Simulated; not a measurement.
# Slab bands of 1T-BiTeBr, single, part 3 of 3

Wanted: the bands of 1T-BiTeBr, single, and its levels against the vacuum.

Plane-wave DFT, PBE-D3(BJ), built-in PAW (the session's first sound run).

So far, gap along the path (eV): step 3 (bands and layer weights, PBE) 1.73; step 4 (PBE spin-orbit, other threshold) 0.866.

### 5. Close to the zone centre

Level of this step: plane-wave DFT, PBE, fully relativistic PAW with spin-orbit coupling.

A Rashba splitting shows at small k, so a short path out of the zone centre is sampled finely.

input.yaml reads:

```yaml
crystal:
  lattice:
    - [4.2708459381, 0.0, 0.0]
    - [-2.135422969, 3.698661078, 0.0]
    - [0.0, 0.0, 20.6101756138]
  atoms:
    - { symbol: Br, position: [0.6666666667, 0.3333333333, 0.4124176406] }
    - { symbol: Bi, position: [0.0, 0.0, 0.5015751853] }
    - { symbol: Te, position: [0.3333333333, 0.6666666667, 0.5875823594] }
hamiltonian:
  xc: pbe
  pseudopotentials: { kind: paw_fr }
magnetization:
  noncollinear: true
  spin_orbit: true
scf:
  occupations: { method: fermi_dirac, width: 0.05 }
  convergence: { dr2_threshold: 1.0e-08 }
efield:
  axis: 3
  dipole_correction: true
  ramp_position: 0.97
  ramp_width: 0.06
output:
  fatbands: true
  write_potential: true
  write_density: true
  volumetric_format: npy
kpoints:
  mp_grid: { grid: [12, 12, 1] }
  band_path: { path: [[0, 0, 0], [0.1777, 0, 0]], npoints: 30 }
```

Launch:

```console
$ dft run input.yaml --threads 2 --pin off --max-ram 3072MiB --backend cpu --events-out ev --progress --plain --runs-dir out
```

Numbers of over 12 decimals in the logs are rounded to 6 here.

What it wrote:

```text
[...]
Crystal: 3 atoms, lattice volume = 325.567 Å³
Basis set: ecut = 420 eV, 6351 PW (Γ)
Bands: 46, of which v1, the nominal top of the filled ones, is band 38 counted from 1 (37 counted from 0)
Symmetry: 6 space group operations + 6 with time reversal
[...]
k-points: 19 of 144 (time reversal used)
Projection manifold: j_resolved (fully-relativistic pseudo-atomic orbitals)
[...]
SCF iter   1: F=—  HF=-22206.177426 eV  |F-HF|=—  |Δ(HF+E_count)|=         —  Δρ=1.16e-2  dr2=1.18e0  dr2_m=0.00e0 (ungated)  ethr=3.10e-3  |M|=0.00e0 ∫|m|=0.00e0 μB  |m|>n=0.0e0 m-floor=0.0e0 τ_xc=0.0e0  β_m=0.30  p=-0.000 e·Å  D=-2.37e-7 V/Å  ΔV_dip=0.00 eV  dr2_dipole=5.04e-2  V_vac-E_F(+/−)=5.29/5.29 eV  ⟨swp⟩=13.1  Hψ=5103  notcnv=0  defer=1
[...]
SCF iter  10: F=-22205.904684 eV  HF=-22205.904684 eV  |F-HF|=8.80e-10  |Δ(HF+E_count)|=   1.47e-8  Δρ=5.91e-7  dr2=3.30e-9  dr2_m=0.00e0 (ungated)  ethr=2.63e-11  |M|=0.00e0 ∫|m|=0.00e0 μB  |m|>n=0.0e0 m-floor=0.0e0 τ_xc=0.0e0  p=0.083 e·Å  D=4.60e-2 V/Å  ΔV_dip=-0.95 eV  dr2_dipole=6.07e-10  V_vac-E_F(+/−)=4.95/5.90 eV  ⟨swp⟩=14.4  Hψ=3267  notcnv=0
SCF 1 converged in 10 iterations: F = -22205.904684 eV  dr2 = 3.30e-9
[...]
SCF converged after 10 iterations
Magnetization: |M| = 0.0000 μB,  M = (+0.0000, +0.0000, +0.0000) μB
Absolute magnetization: 0.0000 μB (∫|m|)
  site 0: m = (+0.0000, +0.0000, +0.0000) μB, |m| = 0.0000 μB  (R = 1.27 Å)
  site 1: m = (+0.0000, +0.0000, +0.0000) μB, |m| = 0.0000 μB  (R = 1.25 Å)
  site 2: m = (+0.0000, +0.0000, +0.0000) μB, |m| = 0.0000 μB  (R = 1.25 Å)
Free energy (F): -22205.904684 eV
[...]
Internal energy: -22205.904677 eV  (E = F + TS)
E sigma→0 (E₀):  -22205.904681 eV
Entropy (-TS):   -0.000007 eV (-0.002 meV/atom)
Fermi energy:    -1.580792 eV
Dipole field:    D = 0.045982 V/Å  (p = 0.082730 e·Å, saw-weighted, corrected)
Work function:   Φ+ = 4.9502 eV   Φ− = 5.8979 eV
[...]
--- Band table (eV; the first three rows and the last of 19) ---
  k-point 0: bands = [... 34 lower, -2.3401, -2.3401, -2.0722, -2.0722, -1.1955, -1.1955, 0.3622, 0.3622, ... 4 higher]
  k-point 1: bands = [... 34 lower, -2.7445, -2.3897, -2.1279, -2.1073, -0.9510, -0.8533, 0.5259, 0.5712, ... 4 higher]
  k-point 2: bands = [... 34 lower, -2.8117, -2.6484, -2.1906, -2.1661, -0.6690, -0.4766, 0.7194, 0.9960, ... 4 higher]
  k-point 18: bands = [... 34 lower, -3.3119, -3.2586, -2.7366, -2.6569, 0.0750, 0.7336, 1.0284, 1.9140, ... 4 higher]
```

It took 2.1 min on 2 threads of Arm Neoverse V1, shared host; peak memory 1.4 GiB; 4.1 min of CPU time.

Numbers from this step:

```yaml
gap_along_the_path: 0.8601 eV
smallest_direct_gap_along_the_path: 0.8635 eV
ionisation_energy_upper_face: 5.442 eV
electron_affinity_upper_face: 4.582 eV
ionisation_energy_lower_face: 6.389 eV
gap_the_smaller_of_path_and_mesh: 0.8601 eV
```

The electronic bands at the labelled points (eV, zero at the Fermi level of the run, which the smearing sets inside the gap):

```
  point  band 35  band 36  band 37  band 38  band 39  band 40  band 41  band 42
      Γ    -0.76    -0.76    -0.49    -0.49     0.39     0.39     1.94     1.94
halfway    -1.18    -0.83    -0.55    -0.53     0.66     0.75     2.12     2.18
    end    -1.24    -1.09    -0.63    -0.61     0.93     1.16     2.32     2.61
```

The levels on this short path go into the next step.

### 6. Spin splitting

This step: plane-wave DFT, PBE, fully relativistic PAW with spin-orbit coupling; spin splitting near the zone centre.

Levels that meet at the zone centre are followed outwards; a split that grows in proportion to k gives the Rashba parameter as ΔE/2k.

This step gave:

| Quantity | Value |
| --- | --- |
| largest split over 2k that stays linear in k | 2.175 eV Å |

Groups of levels that meet at the zone centre and whose split, tested at two k, grows in proportion to k or stays under 1 meV; groups that fail this test are left out. Spin splitting, by row:

```
level at the first point (eV from the Fermi level)  states  split at k = 0.030 1/A (eV)  split over 2k (eV Å)
                                            -2.051       2                       0.0332                0.5499
                                            -1.621       2                       0.0576                0.9541
                                           -0.7593       2                       0.1313                 2.175
                                            0.3853       2                       0.0718                 1.189
```

### 7. Varying the input

This step: plane-wave DFT, PBE, built-in PAW.

A run with a changed input: it repeats the earlier run with scf.occupations.method from fermi_dirac to gaussian and scf.occupations.width from 0.05 to 0.2; its output block differs too.

input.yaml, the sections that differ from step 5:

```yaml
kpoints:
  mp_grid: { grid: [12, 12, 1] }
  band_path:
    path: [[0, 0, 0], [0.5, 0, 0], [0.33333333, 0.33333333, 0], [0, 0, 0]]
    npoints: 24
hamiltonian:
  xc: pbe
scf:
  occupations: { method: gaussian, width: 0.2 }
  convergence: { dr2_threshold: 1.0e-09 }
output:
  fatbands: true
  dos: { projected: true, e_range: [-8, 5] }
  write_potential: true
  write_density: true
  volumetric_format: npy
# crystal, efield: as in step 5
# magnetization: removed
```

What it wrote:

```text
[...]
Crystal: 3 atoms, lattice volume = 325.567 Å³
Basis set: ecut = 420 eV, 6351 PW (Γ)
Bands: 23, of which v1, the nominal top of the filled ones, is band 19 counted from 1 (18 counted from 0)
Symmetry: 6 space group operations
[...]
k-points: 19 of 144 (time reversal used)
[...]
SCF iter   1: F=—  HF=-22161.181591 eV  |F-HF|=—  |Δ(HF+E_count)|=         —  Δρ=1.51e-3  dr2=1.07e-1  ethr=1.77e-3  p=0.113 e·Å  D=6.27e-2 V/Å  ΔV_dip=-1.29 eV  dr2_dipole=3.66e-2  V_vac-E_F(+/−)=4.56/5.85 eV  ⟨swp⟩=8.1  Hψ=2453  notcnv=0
[...]
SCF iter  10: F=-22161.172547 eV  HF=-22161.172547 eV  |F-HF|=8.37e-11  |Δ(HF+E_count)|=  2.58e-10  Δρ=9.87e-8  dr2=1.08e-10  ethr=2.63e-12  p=0.069 e·Å  D=3.85e-2 V/Å  ΔV_dip=-0.79 eV  dr2_dipole=1.19e-11  V_vac-E_F(+/−)=4.82/5.62 eV  ⟨swp⟩=2.9  Hψ=938  notcnv=0
SCF 1 converged in 10 iterations: F = -22161.172547 eV  dr2 = 1.08e-10
[...]
SCF converged after 10 iterations
Free energy (F): -22161.172547 eV
[...]
Internal energy: -22161.172547 eV  (E = F + TS)
E sigma→0 (E₀):  -22161.172547 eV
Fermi energy:    -1.362392 eV
Dipole field:    D = 0.038495 V/Å  (p = 0.069260 e·Å, saw-weighted, corrected)
Work function:   Φ+ = 4.8246 eV   Φ− = 5.6180 eV
[...]
--- Band table (eV; the first three rows and the last of 19) ---
  k-point 0: bands = [... 15 lower, -3.7547, -2.6553, -2.4057, -2.4057, -0.5184, 0.4007, 0.4007, 2.9807]
  k-point 1: bands = [... 15 lower, -3.8225, -2.9446, -2.4673, -2.3351, -0.1721, 0.3798, 0.5125, 3.0750]
  k-point 2: bands = [... 15 lower, -3.9997, -3.3345, -2.6091, -2.2872, -0.0276, 0.7675, 0.8706, 3.2876]
  k-point 18: bands = [... 15 lower, -5.2995, -3.5825, -3.2561, -2.7282, 0.6981, 1.5273, 1.7860, 4.9671]
```

Run time: 33 s. Hardware: 2 threads; peak memory 0.66 GiB.

```
                               quantity  this run  earlier run  difference
     ionisation energy, upper face (eV)     5.710        5.710      3.0e-6
     electron affinity, upper face (eV)     3.981        3.981      3.0e-6
          dipole along the normal (e·Å)   0.06926      0.06926     -4.4e-7
                gap along the path (eV)     1.729        1.729           0
smallest direct gap along the path (eV)     1.887        1.887           0
```

Nothing in the table moves by 0.01 in its unit (for the dipole 0.5 % and 5e-5 e·Å).

The change did no harm here.

### 8. Outcome

```json
{
  "ionisation energy, upper face, without spin-orbit coupling": "5.71 eV",
  "electron affinity, upper face, without spin-orbit coupling": "3.98 eV",
  "ionisation energy, upper face, with spin-orbit coupling": "5.43 eV",
  "electron affinity, upper face, with spin-orbit coupling": "4.56 eV",
  "gap without spin-orbit coupling": "1.73 eV",
  "gap with spin-orbit coupling": "0.866 eV",
  "largest split over 2k that stays linear in k": "2.17 eV Å"
}
```

What this shows: The slab is too thin to part surface from interior; its gap is 1.73 eV. Spin-orbit coupling changes the gap from 1.73 to 0.87 eV. The strongest linear splitting near the zone centre, 2.17 eV·Å, belongs to the levels at -0.76 eV. Semilocal functionals give gaps that are too small, and confinement in a thin slab widens them. Image-potential states are missing at this level, since the potential falls off too fast in the vacuum.

[Logs are printed without paths, hosts, clocks, repeated set-up lines and the standing remarks that a program may print on its own settings, such as how far it seeks lower states.]

[Hosts, paths, dates, database ids (printed as entryN), source tags and the programs' standing remarks are cut or masked in the printed files.]

[Maps of the electrostatic potential energy from the program leave out the sawtooth potential of an applied field or a dipole correction, so their vacuum need not be flat; planar profiles and work functions include it.]
